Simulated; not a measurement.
# From PBE to G0W0: MoSi2N4/MoSi2N4 (MoSi2N4 type bilayer), part 2 of 3

How far does one-shot GW move the PBE gap of MoSi2N4/MoSi2N4 (MoSi2N4 type bilayer)?

PBE, then G0W0 on it, plane waves, PAW. Known limits of the many-body steps: finite bands, screening cutoff and k mesh; no spin-orbit coupling in G0W0; screening cutoff under 40 eV in some runs.

So far: Set-up; Relaxing the structure.

**3. Bands along the symmetry lines**

Levels along a band path and on the mesh show where this functional puts the band edges.

This step: DFT, PBE, plane waves, PAW; PAW set soft_1.

The cell differs from the one that the last finished run ended in (c 61.400 → 57.900 Å).

input.yaml reads:

```yaml
crystal:
  lattice:
    - [2.8930289679, 0.0, 0.0]
    - [-1.4465144839, 2.5054365801, 0.0]
    - [0.0, 0.0, 57.9]
  atoms:
    - { symbol: Mo, position: [0.0, 0.0, 0.4107182548] }
    - { symbol: "N", position: [0.3333333333, 0.6666666667, 0.4321850599] }
    - { symbol: "N", position: [0.3333333333, 0.6666666667, 0.3892432908] }
    - { symbol: Si, position: [0.3333333333, 0.6666666667, 0.4622225449] }
    - { symbol: Si, position: [0.3333333333, 0.6666666667, 0.3591929791] }
    - { symbol: "N", position: [0.6666666667, 0.3333333333, 0.4710100508] }
    - { symbol: "N", position: [0.6666666667, 0.3333333333, 0.3503666239] }
    - { symbol: Mo, position: [0.3333333333, 0.6666666667, 0.5892817452] }
    - { symbol: "N", position: [0.0, 0.0, 0.6107567092] }
    - { symbol: "N", position: [0.0, 0.0, 0.5678149401] }
    - { symbol: Si, position: [0.0, 0.0, 0.6408070209] }
    - { symbol: Si, position: [0.0, 0.0, 0.5377774551] }
    - { symbol: "N", position: [0.6666666667, 0.3333333333, 0.6496333761] }
    - { symbol: "N", position: [0.6666666667, 0.3333333333, 0.5289899492] }
  periodic: [true, true, false]
kpoints:
  mp_grid: { grid: [9, 9, 1] }
  band_path:
    path:
      - [0, 0, 0]
      - [0.5, 0, 0]
      - [0.3333333333333, 0.3333333333333, 0]
      - [0, 0, 0]
    npoints: 10
hamiltonian:
  xc: pbe
  pseudopotentials: { kind: paw, paw: { folder: soft_1 } }
scf:
  occupations: { method: fermi_dirac, width: 0.02 }
  n_extra_bands: 8
output:
  eigenvalues: true
  forces: true
  stress: true
  write_density: true
  write_potential: true
  elf: true
  volumetric_format: npy
```

On the command line:

```
dft run input.yaml --threads 8 --pin off --max-ram 17510MiB --backend cpu --events-out ev --progress --plain --runs-dir out
```

Numbers of over 12 decimals in the logs are rounded to 6 here.

The log of the run:

```text
[...]
Crystal: 14 atoms, lattice volume = 419.677 Å³
Basis set: ecut = 420 eV, 8173 PW (Γ), exchange–correlation on 40×40×800 points (8 copies of the dense FFT grid, shifted against one another)
Bands: 50, of which v1, the nominal top of the filled ones, is band 42 counted from 1 (41 counted from 0)
Symmetry: 12 space group operations
[...]
k-points: 12 of 81
[...]
SCF iter   1: F=—  HF=-15559.695575 eV  |F-HF|=—  |Δ(HF+E_count)|=         —  Δρ=1.21e-1  dr2=7.32e1  ethr=3.10e-3  ⟨swp⟩=14.2  Hψ=4669  notcnv=0
[...]
SCF iter  13: F=-15540.183443 eV  HF=-15540.183443 eV  |F-HF|=2.87e-8  |Δ(HF+E_count)|=   3.77e-8  Δρ=3.20e-6  dr2=4.27e-8  ethr=1.19e-10  ⟨swp⟩=31.9  Hψ=8505  notcnv=0
SCF 1 converged in 13 iterations: F = -15540.183443 eV  dr2 = 4.27e-8
[...]
NSCF: frozen V_eff on 31 k-points
WARN: The output density's exchange-correlation potential varies sharply where the density is thin. Do not read a vacuum level from v_tot or v_xc, or from such a field of the output density. On a cell that repeats whose density bears no net charge and no dipole along the vacuum's axis use v_es (v_loc + v_h of the components); under efield.dipole_correction with no amplitude use v_es + v_field, which holds any externa [...]
SCF converged after 13 iterations
Free energy (F): -15540.183443 eV
[...]
Internal energy: -15540.183443 eV  (E = F + TS)
E sigma→0 (E₀):  -15540.183443 eV
Fermi energy:    -4.483666 eV
[...]
--- Forces (eV/Å), atoms counted from 1 ---
  atom   1  Mo     0.00000000    -0.00000000    -0.01308354
  atom   2  N      0.00000000    -0.00000000     0.01107706
  atom   3  N      0.00000000    -0.00000000    -0.01831858
  atom   4  Si     0.00000000    -0.00000000     0.04529207
  atom   5  Si     0.00000000     0.00000000    -0.12978776
  atom   6  N     -0.00000000     0.00000000     0.02551685
  atom   7  N      0.00000000     0.00000000    -0.06780356
  atom   8  Mo    -0.00000000     0.00000000     0.01308354
  atom   9  N     -0.00000000     0.00000000     0.01831858
  atom  10  N     -0.00000000     0.00000000    -0.01107706
  atom  11  Si    -0.00000000     0.00000000     0.12978776
  atom  12  Si    -0.00000000     0.00000000    -0.04529207
  atom  13  N     -0.00000000    -0.00000000     0.06780356
  atom  14  N      0.00000000    -0.00000000    -0.02551685
  max |Σ_I F_I| component: 4.16e-17 eV/Å
--- 2D stress c σ (N/m, compression-positive) ---
        8.892815       0.000000       0.000000
        0.000000       8.892815       0.000000
        0.000000       0.000000       0.000000
  P = ½ c Tr σ = 8.8928 N/m
--- Band table (eV; the first three rows and the last of 12) ---
  k-point 0: bands = [... 38 lower, -7.8437, -7.5412, -5.4083, -5.3447, -2.5612, -2.5612, -2.5611, -2.5611, ... 4 higher]
  k-point 1: bands = [... 38 lower, -7.5778, -7.4159, -5.6444, -5.6164, -2.7568, -2.6972, -2.6024, -2.6021, ... 4 higher]
  k-point 2: bands = [... 38 lower, -7.7141, -7.5256, -6.3475, -6.3391, -2.6696, -2.6535, -2.6530, -2.6069, ... 4 higher]
  k-point 11: bands = [... 38 lower, -7.6647, -7.4881, -5.7112, -5.6869, -3.5957, -3.5957, -1.2826, -1.2826, ... 4 higher]
```

It took 7.2 s on 8 threads of Arm Neoverse V2, shared host; peak memory 1.4 GiB.

Numbers from this step:

| Property | Result |
| --- | --- |
| filled bands | 42 |
| gap | 1.749 eV |
| valence top at | Γ |
| conduction bottom at | K |
| least direct gap | 2.091 eV |
| cell height | 57.9 Å |
| thickness between outer atoms | 17.33 Å |
| ionisation potential (top face) | 5.344 eV |
| electron affinity (top face) | 3.595 eV |

Over mesh and path the gap is 1.749 eV, from k = Γ to k = (0.333, 0.333, 0.000). The least direct gap found is 2.091 eV, at k = (0.333, 0.333, 0.000). The program's warnings for this run: xc potential rough in thin density.

Electronic bands along the path, in eV, zero at the top of the highest nominally filled band:

```csv
point,band 39,band 40,band 41,band 42,band 43,band 44,band 45,band 46
Γ,-2.50,-2.20,-0.06,0.00,2.78,2.78,2.78,2.78
halfway,-2.38,-2.18,-1.15,-1.14,2.70,2.70,2.72,2.77
M,-2.00,-1.84,-1.07,-1.04,2.37,2.41,2.86,2.87
halfway,-2.17,-2.00,-0.77,-0.74,2.44,2.44,3.59,3.68
K,-2.32,-2.14,-0.37,-0.34,1.75,1.75,4.06,4.06
halfway,-2.37,-2.28,-1.32,-1.32,2.69,2.74,2.95,2.95
Γ,-2.50,-2.20,-0.06,0.00,2.78,2.78,2.78,2.78
```

Valence density in the ca plane at fractional y = 0.667, with atoms of N and Si and Mo within 0.2 Å of it. It is the smooth field of the valence electrons, not physical close to the nuclei.

Ten steps, logarithmic in the rise over the least value, from '0' (0.0 e/Å³) to '9' (6.8 e/Å³), each cell a mean:
```
22234543100124554333444434444334555421000000
22234543100124555333444434444334555421000000
33334442100123444323344565443323444310000000
65434432100012333222346888533222332210000000
76432332100001122112247999742111221100000000
86432332000001122112247999742111221100000000
65433432100012232222346898632222232210000000
43344432100023444323344565443323444310000000
```
Columns run along c (16.0 Å, from fractional 0.44 to 0.72 of the cell), rows up along a (2.9 Å). Atoms in or near the plane, at fractional coordinates: Si at (0.46, 0.33), Mo at (0.59, 0.33).

Electrostatic potential energy in the ca plane at fractional y = 0.667, with atoms of N and Si and Mo within 0.2 Å of it. With pseudopotentials it is smooth inside the atoms' cores, unlike the true potential.

Ten even steps from '0' (-44 eV) to '9' (0 eV), each cell a mean:
```
99999999999998878899986325789988778999999875
99999999999998878899986325789988888999999875
99999999999998765788887556788876568999999877
99999999999997411376346777534751126899999988
99999999999986134152004887100422414899999998
99999999999986134151004886000422513799999998
99999999999997300265236777423740016899999988
99999999999998755688887656788875568999999887
```
Columns run along c (16.0 Å, from fractional 0.26 to 0.54 of the cell; values clipped at the 3rd and 97th percentile), rows up along a (2.9 Å). Atoms in or near the plane, at fractional coordinates: N at (0.43, 0.33), N at (0.39, 0.33), Si at (0.46, 0.33), Si at (0.36, 0.33).

**4. One-shot GW**

G0W0 replaces the xc potential by a self-energy built once from the orbitals of the start. Levels are corrected in the window of bands that the input names, at points of the mesh.

This step: G0W0 on PBE, plane waves, PAW; PAW set soft_1.

Changes to input.yaml since step 3:

```diff
@@ -22,10 +22,3 @@
 kpoints:
-  mp_grid: { grid: [9, 9, 1] }
-  band_path:
-    path:
-      - [0, 0, 0]
-      - [0.5, 0, 0]
-      - [0.3333333333333, 0.3333333333333, 0]
-      - [0, 0, 0]
-    npoints: 10
+  mp_grid: { grid: [6, 6, 1] }
 hamiltonian:
@@ -34,11 +27,9 @@
 scf:
-  occupations: { method: fermi_dirac, width: 0.02 }
-  n_extra_bands: 8
-output:
-  eigenvalues: true
-  forces: true
-  stress: true
-  write_density: true
-  write_potential: true
-  elf: true
-  volumetric_format: npy
+  occupations: { method: fixed }
+  convergence: { dr2_threshold: 1.0e-10 }
+gw:
+  n_empty_bands: 388
+  ecut_chi: 55.0
+  qp_bands: [v4, c4]
+  qp_kpoints: band_edges
+  screening: { model: contour_deformation }
```

The log of the run:

```text
[...]
Crystal: 14 atoms, lattice volume = 419.677 Å³
Basis set: ecut = 420 eV, 8173 PW (Γ)
Bands: 56, of which v1, the nominal top of the filled ones, is band 42 counted from 1 (41 counted from 0)
Symmetry: 12 space group operations
[...]
k-points: 7 of 36
[...]
SCF iter   1: F=—  HF=-15559.686668 eV  |F-HF|=—  |Δ(HF+E_count)|=         —  Δρ=1.21e-1  dr2=7.32e1  ethr=3.10e-3  ⟨swp⟩=7.3  Hψ=2258  notcnv=0  defer=80
[...]
SCF iter  17: F=-15540.179779 eV  HF=-15540.179779 eV  |F-HF|=8.19e-10  |Δ(HF+E_count)|=  6.31e-10  Δρ=5.42e-8  dr2=3.12e-11  ethr=1.00e-12  ⟨swp⟩=3.0  Hψ=1028  notcnv=0
SCF 1 converged in 17 iterations: F = -15540.179779 eV  dr2 = 3.12e-11
[...]
G₀W₀ screening: q 1/7
[... further progress lines ...]
SCF converged after 17 iterations
Free energy (F): -15540.179779 eV
[...]
Internal energy: -15540.179779 eV  (E = F + TS)
E sigma→0 (E₀):  -15540.179779 eV
Fermi energy:    -5.346910 eV
[...]
--- Band table (eV; the first three rows and the last of 7) ---
  k-point 0: bands = [... 38 lower, -7.8447, -7.5421, -5.4105, -5.3469, -2.5621, -2.5621, -2.5620, -2.5620, ... 10 higher]
  k-point 1: bands = [... 38 lower, -7.6308, -7.4711, -5.9814, -5.9709, -2.7470, -2.6764, -2.6381, -2.6376, ... 10 higher]
  k-point 2: bands = [... 38 lower, -7.6475, -7.4258, -6.6404, -6.6015, -2.5333, -2.5327, -2.5039, -2.4742, ... 10 higher]
  k-point 6: bands = [... 38 lower, -7.6648, -7.4882, -5.7115, -5.6872, -3.5984, -3.5984, -1.2827, -1.2827, ... 10 higher]
  ° read free of the cell's end (the report's vacuum.weakly_bound_levels)
--- G₀W₀: contour deformation, 6 samples at zero and on the imaginary axis and 2 off it, 36 q-points, 388 empty bands' worth ---
  eigenvalues of the whole cell's RPA ε∞ on this k-mesh (on a slab, of 1 + 4πα/V) = 1.2646, 3.8046, 3.8046; static W/v taken at q = 0 is 0.357240
  bands read: the sum over 430 bands ends inside a degenerate multiplet in 1 slot, whose members it reads at an even weight; the widest, k=6: bands 430 to 431 (counted from 1) at 1/2 each
  gw.qp_kpoints: band_edges: 6 of 7 stored k-points solved, in 1 pass; an edge of the gap read off the rows below is read off those points alone
    valence top: of the k-points left out ik 4 came nearest to being solved in a further pass, in band 42 (counted from 1, as in the quasiparticle table): it holds the edge there only if its correction is more favourable than any solved in that band by at least 1.281 eV; those differ by 0.253 eV
    conduction bottom: of the k-points left out ik 4 came nearest to being solved in a further pass, in band 43 (counted from 1, as in the quasiparticle table): it holds the edge there only if its correction is more favourable than any solved in that band by at least 0.682 eV; those differ by 0.343 eV
    ik  band        ε_KS         Σx   Σc(E_QP)       V_xc       Z   E_QP_lin       E_QP  E_QP is
     0    39     -7.8447   -21.0780     3.6783   -17.2037  0.7593    -8.0414    -8.0406  root
     0    40     -7.5421   -21.4263     3.6856   -17.5979  0.7622    -7.6853    -7.6849  root
     0    41     -5.4105   -20.9631     1.3970   -19.8711  0.7611    -5.1066    -5.1055  root
     0    42     -5.3469   -21.1037     1.4409   -19.9841  0.7615    -5.0269    -5.0256  root
     0    43     -2.5621   -15.2345    -3.8088   -20.2133  0.7529    -1.3561    -1.3921  root
     0    44     -2.5621   -15.2345    -3.8088   -20.2133  0.7529    -1.3561    -1.3921  root
     0    45     -2.5620   -15.2346    -3.8084   -20.2130  0.7529    -1.3560    -1.3920  root
     0    46     -2.5620   -15.2346    -3.8084   -20.2130  0.7529    -1.3560    -1.3920  root
     1    39     -7.6308   -21.5561     3.6716   -17.8260  0.7578    -7.6895    -7.6894  root
     1    40     -7.4711   -21.6631     3.6834   -17.9071  0.7601    -7.5437    -7.5436  root
     1    41     -5.9814   -20.9203     1.6982   -19.4709  0.7560    -5.7335    -5.7326  root
     1    42     -5.9709   -20.9221     1.7036   -19.4677  0.7563    -5.7227    -5.7217  root
     1    43     -2.7470   -14.6130    -3.7911   -19.4760  0.7627    -1.6480    -1.6751  root
     1    44     -2.6764   -14.8673    -3.7870   -19.7583  0.7600    -1.5421    -1.5725  root
     1    45     -2.6381   -15.4763    -3.8894   -20.5294  0.7535    -1.4394    -1.4744  root
     1    46     -2.6376   -15.4774    -3.8895   -20.5307  0.7534    -1.4388    -1.4738  root
     2    39     -7.6475   -21.1813     3.6802   -17.2816  0.7576    -7.8680    -7.8671  root
     2    40     -7.4258   -21.4433     3.6630   -17.5994  0.7603    -7.6073    -7.6067  root
     2    41     -6.6404   -20.2682     1.8645   -18.5295  0.7541    -6.5149    -6.5147  root
     2    42     -6.6015   -20.3862     1.9218   -18.5908  0.7548    -6.4754    -6.4751  root
     2    43     -2.5333   -16.3003    -4.3393   -21.8199  0.7498    -1.3143    -1.3530  root
     2    44     -2.5327   -16.3025    -4.3394   -21.8224  0.7498    -1.3135    -1.3521  root
     2    45     -2.5039   -14.4850    -4.0781   -19.6442  0.7596    -1.3919    -1.4228  root
     2    46     -2.4742   -14.5673    -4.0702   -19.7305  0.7585    -1.3489    -1.3812  root
     3    39     -7.3435   -21.7517     3.4449   -18.4755  0.7511    -7.1753    -7.1747  root
     3    40     -7.1883   -21.5890     3.7310   -17.6414  0.7620    -7.4058    -7.4050  root
     3    41     -6.4132   -20.0742     1.7936   -18.3876  0.7618    -6.3063    -6.3061  root
     3    42     -6.3813   -20.1875     1.8535   -18.4427  0.7620    -6.2729    -6.2726  root
     3    43     -2.9786    -8.5397    -4.1739   -13.5507  0.7998    -2.1285    -2.1415  root
     3    44     -2.9318    -8.6887    -4.1857   -13.7374  0.7986    -2.0546    -2.0689  root
     3    45     -2.4893    -9.4119    -4.2391   -14.5983  0.7892    -1.5220    -1.5421  root
     3    46     -2.4732    -9.8254    -4.2595   -15.0520  0.7871    -1.4848    -1.5061  root
     5    39     -7.5918   -21.4246     3.7388   -17.4441  0.7568    -7.8347    -7.8336  root
     5    40     -7.4200   -21.6072     3.7334   -17.6554  0.7598    -7.6394    -7.6385  root
     5    41     -6.3313   -20.8472     1.7393   -19.3509  0.7567    -6.0892    -6.0883  root
     5    42     -6.3001   -20.9502     1.7974   -19.3965  0.7571    -6.0573    -6.0564  root
     5    43     -2.7954   -16.8650    -3.8415   -21.8492  0.7504    -1.6185    -1.6526  root
     5    44     -2.7862   -16.9205    -3.8415   -21.9093  0.7499    -1.6042    -1.6388  root
     5    45     -1.6578   -16.4461    -4.9041   -22.5303  0.7351    -0.4272    -0.4779  root
     5    46     -1.6490   -16.3835    -4.8973   -22.4599  0.7352    -0.4190    -0.4699  root
     6    39     -7.6648   -21.0144     3.4995   -17.1524  0.7577    -8.0302    -8.0273  root
     6    40     -7.4882   -21.1669     3.4501   -17.4174  0.7618    -7.7893    -7.7876  root
     6    41     -5.7115   -20.8790     1.2629   -19.9756  0.7617    -5.3537    -5.3521  root
     6    42     -5.6872   -20.9591     1.3143   -20.0069  0.7619    -5.3268    -5.3252  root
     6    43     -3.5984   -17.2278    -3.2407   -21.5650  0.7565    -2.4766    -2.5019  root
     6    44     -3.5984   -17.2278    -3.2407   -21.5650  0.7565    -2.4766    -2.5019  root
     6    45     -1.2827   -16.0423    -5.0450   -22.2315  0.7320    -0.0857    -0.1386  root
     6    46     -1.2827   -16.0423    -5.0450   -22.2315  0.7320    -0.0857    -0.1386  root
```

It took 2 min on 8 threads; peak memory 4.9 GiB.

This step gave:

```
bands summed                                    : 430
plane waves in the screening matrix             : 389
q-points in the mesh                            : 36
G0W0 gap over the corrected points              : 2.524 eV
k of the valence top                            : 0, 0, 0
k of the conduction bottom                      : 0.3333, 0.3333, 0
starting gap on the mesh                        : 1.749 eV
Z at the valence top                            : 0.7615
Z at the conduction bottom                      : 0.7565
least direct G0W0 gap over the corrected points : 2.823 eV
```

Over 6 of 7 irreducible mesh points the G0W0 gap is 2.524 eV, from k = Γ to k = (0.333, 0.333, 0.000). The PBE gap of this run on the mesh is 1.749 eV. The two states that bound the G0W0 gap lie that far apart at the start, so the correction of the gap is 2.524 − 1.749 = +0.775 eV. The start of this run differs from the step before in mesh (9×9×1 and 6×6×1).

Labels follow the order of the start: v1 is the top filled band, c1 the lowest empty one; levels that stay degenerate share a row, the window can cut a multiplet, doubted levels are not marked in this list, bands outside the window were not corrected, and the list may be a part of the corrected levels. Levels before and after the correction, in eV, zero at the valence-band top of each column:

```csv
,conduction bottom,valence top
Kohn-Sham,1.75,0.00
G0W0,2.52,0.00
```

```csv
,level,occupation,energy (eV)
Kohn-Sham,Γ v3,2,-2.195
Kohn-Sham,Γ v2,2,-0.064
Kohn-Sham,Γ v1,2,0.000
Kohn-Sham,Γ c1-c3,0,2.785
Kohn-Sham,(0.333 0.333 0) v3,2,-2.141
Kohn-Sham,(0.333 0.333 0) v2,2,-0.365
Kohn-Sham,(0.333 0.333 0) v1,2,-0.340
Kohn-Sham,(0.333 0.333 0) c1-c2,0,1.749
Kohn-Sham,(0.333 0.333 0) c3,0,4.064
G0W0,Γ v3,2,-2.659
G0W0,Γ v2,2,-0.080
G0W0,Γ v1,2,0.000
G0W0,Γ c1-c3,0,3.634
G0W0,(0.333 0.333 0) v3,2,-2.762
G0W0,(0.333 0.333 0) v2,2,-0.326
G0W0,(0.333 0.333 0) v1,2,-0.300
G0W0,(0.333 0.333 0) c1-c2,0,2.524
G0W0,(0.333 0.333 0) c3,0,4.887
```

The parts of the quasiparticle energy for the two states that bound the G0W0 gap, in eV on the run's own scale (QP = start + Σx + Σc − Vxc, with Σc at the quasiparticle energy):

```csv
edge,k,band,start,Σx,Σc,Vxc,Z,QP
valence top,Γ,42,−5.347,−21.104,1.441,−19.984,0.761,−5.026
conduction bottom,"(0.333, 0.333, 0.000)",43,−3.598,−17.228,−3.241,−21.565,0.756,−2.502
```

(Continued in part 3 of 3.)

[Paths, hosts, dates, memory and timing lines, banners, echoed tables and standing remarks are left out of the program output.]

[Logs are printed without paths, hosts, clocks, repeated set-up lines and the standing remarks that a program may print on its own settings, such as how far it seeks lower states.]

[Runs of the session that timed out or met a known fault of the program may be left out.]

[Cells called generated may have been cut or substituted from an entry of the Crystallography Open Database or the Materials Project.]

[Hosts, paths, dates, database ids (printed as entryN), source tags and the programs' standing remarks are cut or masked in the printed files.]
